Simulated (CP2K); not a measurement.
# Core excitations of tetramethoxysilane, part 2 of 2

Wanted: line positions and strengths at the C K edge of tetramethoxysilane.

CP2K 2026.2; core excitations of tetramethoxysilane by linear-response TDDFT with core-valence separation.

So far. Step 4 (GW2X correction, C K edge): Against PBEh(45%) in aug-pc-1, the leading line moves by +6.42 eV, to 291.12 eV. Step 5 (Another functional, C K edge): Against PBEh(45%) in aug-pc-1, the leading line moves by +1.85 eV, to 286.55 eV; the strength of C1's goes from 0.0332 to 0.0399. The next line of C1 over the strength cut lies 1.19 eV higher, against 0.34.

### Step 6. Another basis, C K edge

Level of this step: core excitations by linear-response TDDFT with core-valence separation, all-electron GAPW, PBEh(45%) (CP2K).

Changed: basis from aug-pc-1 to pc-2.

Input file run.inp:

```
&GLOBAL
  PROJECT mol
  RUN_TYPE ENERGY
  PRINT_LEVEL LOW
  PREFERRED_DIAG_LIBRARY SCALAPACK
&END GLOBAL
&FORCE_EVAL
  &DFT
    BASIS_SET_FILE_NAME EMSL_BASIS_SETS
    POTENTIAL_FILE_NAME POTENTIAL
    AUTO_BASIS RI_XAS MEDIUM
    CHARGE 0
    &MGRID
      CUTOFF 300
      REL_CUTOFF 50
      NGRIDS 5
    &END MGRID
    &QS
      METHOD GAPW
    &END QS
    &POISSON
      PERIODIC NONE
      PSOLVER WAVELET
    &END POISSON
    &SCF
      SCF_GUESS ATOMIC
      EPS_SCF 1.0E-07
      MAX_SCF 60
    &END SCF
    &XC
      &XC_FUNCTIONAL
        &HYB_GGA_XC_PBEH
          _BETA 0.45
        &END HYB_GGA_XC_PBEH
      &END XC_FUNCTIONAL
      &HF
        FRACTION 0.45
        &MEMORY
          MAX_MEMORY 6000
        &END MEMORY
      &END HF
    &END XC
    &XAS_TDP
      &DONOR_STATES
        DEFINE_EXCITED BY_INDEX
        ATOM_LIST 1
        STATE_TYPES 1s
        N_SEARCH 13
        LOCALIZE
      &END DONOR_STATES
      TAMM_DANCOFF T
      N_EXCITED 30
      GRID C 150 200
      &KERNEL
        RI_REGION 3
        &XC_FUNCTIONAL
          &HYB_GGA_XC_PBEH
            _BETA 0.45
          &END HYB_GGA_XC_PBEH
        &END XC_FUNCTIONAL
        &EXACT_EXCHANGE
          FRACTION 0.45
        &END EXACT_EXCHANGE
      &END KERNEL
    &END XAS_TDP
    &LOCALIZE
    &END LOCALIZE
  &END DFT
  &SUBSYS
    &CELL
      ABC 15 15 15
      PERIODIC NONE
    &END CELL
    &TOPOLOGY
      &CENTER_COORDINATES
      &END CENTER_COORDINATES
    &END TOPOLOGY
    &COORD
      C     0.228304   -2.081672   -1.702900
      O    -0.086615   -0.699250   -1.476778
      Si   -0.015655    0.007186   -0.010104
      O    -0.505991    1.564289   -0.141154
      C    -1.766085    1.952691   -0.709768
      O    -0.946722   -0.876622    1.000636
      C    -1.042730   -0.634547    2.412204
      O     1.507273    0.003447    0.569653
      C     2.584868    0.763114    0.004507
      H    -0.496451   -2.735545   -1.195258
      H     1.240864   -2.320389   -1.340805
      H     0.183823   -2.264190   -2.784539
      H    -1.866003    3.039733   -0.592422
      H    -2.605131    1.460040   -0.193420
      H    -1.806635    1.699105   -1.779894
      H    -0.075293   -0.811715    2.905053
      H    -1.366148    0.398164    2.619890
      H    -1.788535   -1.329534    2.819206
      H     2.742111    0.500476   -1.054224
      H     2.386531    1.842692    0.079882
      H     3.494218    0.522528    0.570233
    &END COORD
    &KIND C
      BASIS_SET pc-2
      POTENTIAL ALL
    &END KIND
    &KIND O
      BASIS_SET pc-2
      POTENTIAL ALL
    &END KIND
    &KIND Si
      BASIS_SET pc-2
      POTENTIAL ALL
    &END KIND
    &KIND H
      BASIS_SET pc-2
      POTENTIAL ALL
    &END KIND
  &END SUBSYS
&END FORCE_EVAL
```

On the command line:

```bash
OMP_NUM_THREADS=2 cp2k.psmp -i run.inp -o run.out
```

Numbers of over 12 decimals in the logs are rounded to 6 here.

The program printed:

```text
 [... SCF ...]
 Total energy:                                              -749.818568
 [...]
  # Start of calculations for donor state of type 1s for atom   1 of kind C
    The following localized MO(s) have been associated with the donor state(s)
    based on the overlap with the components of a minimal STO basis:
                                             Spin   MO index     overlap(sum)
                                                1          9          0.99768
    The next best overlap for spin 1 is 0.00000 for MO with index    1
    Mulliken population analysis retricted to the associated MO(s) yields:
                                                  Spin  MO index     charge
                                                     1         9      0.998
    Calculations done:
    First singlet XAS excitation energy (eV):                284.806188
  !===========================================================================!
  !     End of TDDFPT driven X-rays absorption spectroscopy calculations      !
  !===========================================================================!
 ENERGY| Total FORCE_EVAL ( QS ) energy [hartree]           -749.818568
```

Run time: 13 min. Hardware: 2 threads of Arm Neoverse V1, shared host; peak memory 8.2 GiB; 25 min of CPU time.

Against PBEh(45%) in aug-pc-1, the leading line moves by +0.11 eV, to 284.81 eV; the strength of C1's goes from 0.0332 to 0.0408. The next line of C1 over the strength cut lies 0.62 eV higher, against 0.34.

```csv
atom,energy (eV),states,"strength, one atom"
C1 (bonded to O and 3 H),284.81,1,0.0408
,285.43,1,0.0022
,285.98,1,0.0361
,286.09,1,0.0357
```

### Step 7. Another input, C K edge

In this try the input is made faulty on purpose, to show what that does.

Input file run.inp:

```
&GLOBAL
  PROJECT mol
  RUN_TYPE ENERGY
  PRINT_LEVEL LOW
  PREFERRED_DIAG_LIBRARY SCALAPACK
&END GLOBAL
&FORCE_EVAL
  &DFT
    BASIS_SET_FILE_NAME EMSL_BASIS_SETS
    POTENTIAL_FILE_NAME POTENTIAL
    AUTO_BASIS RI_XAS MEDIUM
    CHARGE 0
    &MGRID
      CUTOFF 300
      REL_CUTOFF 50
      NGRIDS 5
    &END MGRID
    &QS
      METHOD GAPW
    &END QS
    &POISSON
      PERIODIC NONE
      PSOLVER WAVELET
    &END POISSON
    &SCF
      SCF_GUESS ATOMIC
      EPS_SCF 1.0E-07
      MAX_SCF 60
    &END SCF
    &XC
      &XC_FUNCTIONAL
        &HYB_GGA_XC_PBEH
          _BETA 0.45
        &END HYB_GGA_XC_PBEH
      &END XC_FUNCTIONAL
      &HF
        FRACTION 0.45
        &MEMORY
          MAX_MEMORY 6000
        &END MEMORY
      &END HF
    &END XC
    &XAS_TDP
      &DONOR_STATES
        DEFINE_EXCITED BY_INDEX
        ATOM_LIST 1
        STATE_TYPES 1s
        N_SEARCH 13
        LOCALIZE
      &END DONOR_STATES
      TAMM_DANCOFF T
      N_EXCITED 30
      GRID C 150 200
      &KERNEL
        RI_REGION 3
        &XC_FUNCTIONAL
          &HYB_GGA_XC_PBEH
            _BETA 0.45
          &END HYB_GGA_XC_PBEH
        &END XC_FUNCTIONAL
        &EXACT_EXCHANGE
          FRACTION 0.45
        &END EXACT_EXCHANGE
      &END KERNEL
    &END XAS_TDP
    &LOCALIZE
    &END LOCALIZE
  &END DFT
  &SUBSYS
    &CELL
      ABC 15 15 15
      PERIODIC NONE
    &END CELL
    &TOPOLOGY
      &CENTER_COORDINATES
      &END CENTER_COORDINATES
    &END TOPOLOGY
    &COORD
      C     0.228304   -2.081672   -1.702900
      O    -0.086615   -0.699250   -1.476778
      Si   -0.015655    0.007186   -0.010104
      O    -0.505991    1.564289   -0.141154
      C    -1.766085    1.952691   -0.709768
      O    -0.946722   -0.876622    1.000636
      C    -1.042730   -0.634547    2.412204
      O     1.507273    0.003447    0.569653
      C     2.584868    0.763114    0.004507
      H    -0.496451   -2.735545   -1.195258
      H     1.240864   -2.320389   -1.340805
      H     0.183823   -2.264190   -2.784539
      H    -1.866003    3.039733   -0.592422
      H    -2.605131    1.460040   -0.193420
      H    -1.806635    1.699105   -1.779894
      H    -0.075293   -0.811715    2.905053
      H    -1.366148    0.398164    2.619890
      H    -1.788535   -1.329534    2.819206
      H     2.742111    0.500476   -1.054224
      H     2.386531    1.842692    0.079882
      H     3.494218    0.522528    0.570233
    &END COORD
    &KIND C
      BASIS_SET pc-0
      POTENTIAL ALL
    &END KIND
    &KIND O
      BASIS_SET pc-0
      POTENTIAL ALL
    &END KIND
    &KIND Si
      BASIS_SET pc-0
      POTENTIAL ALL
    &END KIND
    &KIND H
      BASIS_SET pc-0
      POTENTIAL ALL
    &END KIND
  &END SUBSYS
&END FORCE_EVAL
```

The program printed:

```text
 [... SCF ...]
 Total energy:                                              -748.148530
 [...]
  # Start of calculations for donor state of type 1s for atom   1 of kind C
    The following localized MO(s) have been associated with the donor state(s)
    based on the overlap with the components of a minimal STO basis:
                                             Spin   MO index     overlap(sum)
                                                1          9          1.00121
    The next best overlap for spin 1 is 0.00000 for MO with index    1
    Mulliken population analysis retricted to the associated MO(s) yields:
                                                  Spin  MO index     charge
                                                     1         9      1.002
    Calculations done:
    First singlet XAS excitation energy (eV):                286.776198
  !===========================================================================!
  !     End of TDDFPT driven X-rays absorption spectroscopy calculations      !
  !===========================================================================!
 ENERGY| Total FORCE_EVAL ( QS ) energy [hartree]           -748.148530
```

The job ended after 54 s (2 threads; peak memory 1.8 GiB; 83 s of CPU time).

The input has a fault: the basis is far too small. Against PBEh(45%) in aug-pc-1, the leading line moves by +2.08 eV, to 286.78 eV; the strength of C1's goes from 0.0332 to 0.0577. The next line of C1 over the strength cut lies 0.70 eV higher, against 0.34.

| atom | energy (eV) | states | strength, one atom |
| --- | --- | --- | --- |
| C1 (bonded to O and 3 H) | 286.78 | 1 | 0.0577 |
|  | 287.48 | 1 | 0.0431 |
|  | 287.66 | 1 | 0.0426 |
|  | 287.85 | 1 | 0.0114 |

### Step 8. The C K edge level by level

```csv
level,exact exchange (%),C1 (eV)
PBEh(45%),45,284.70
BHandHLYP,50,286.55
PBEh(45%) + GW2X,45,291.12
```

Leading lines.

### Step 9. What came out

| Property | Result |
| --- | --- |
| C 1s ionisation energy, PBEh(45%) + GW2X | C1 293.30 eV |
| C K edge, leading lines, PBEh(45%) + GW2X | C1 291.12 eV |

What this shows: At the C K edge the leading line of C1 moves from 284.7 eV (PBEh(45%)) to 286.6 eV (BHandHLYP); with GW2X it lies at 291.1 eV (PBEh(45%)). Lines are vertical, at one geometry, with no vibrational structure. GW2X ionisation energies and lines can be off by 1 to 2 eV either way, and a good line position may hide errors that cancel. Atoms with the same bonds but other surroundings in this conformer are left out. These values hold no scalar relativity, about 0.1 eV for C 1s. Rydberg lines, and the discretised continuum above threshold, depend on the basis and the box.

[Banner, clock and machine lines of the logs are left out without a mark of their own.]

[Logs are printed without paths, hosts, clocks, repeated set-up lines and the standing remarks that a program may print on its own settings, such as how far it seeks lower states.]

[Hosts, paths, dates, database ids (printed as entryN), source tags and the programs' standing remarks are cut or masked in the printed files.]
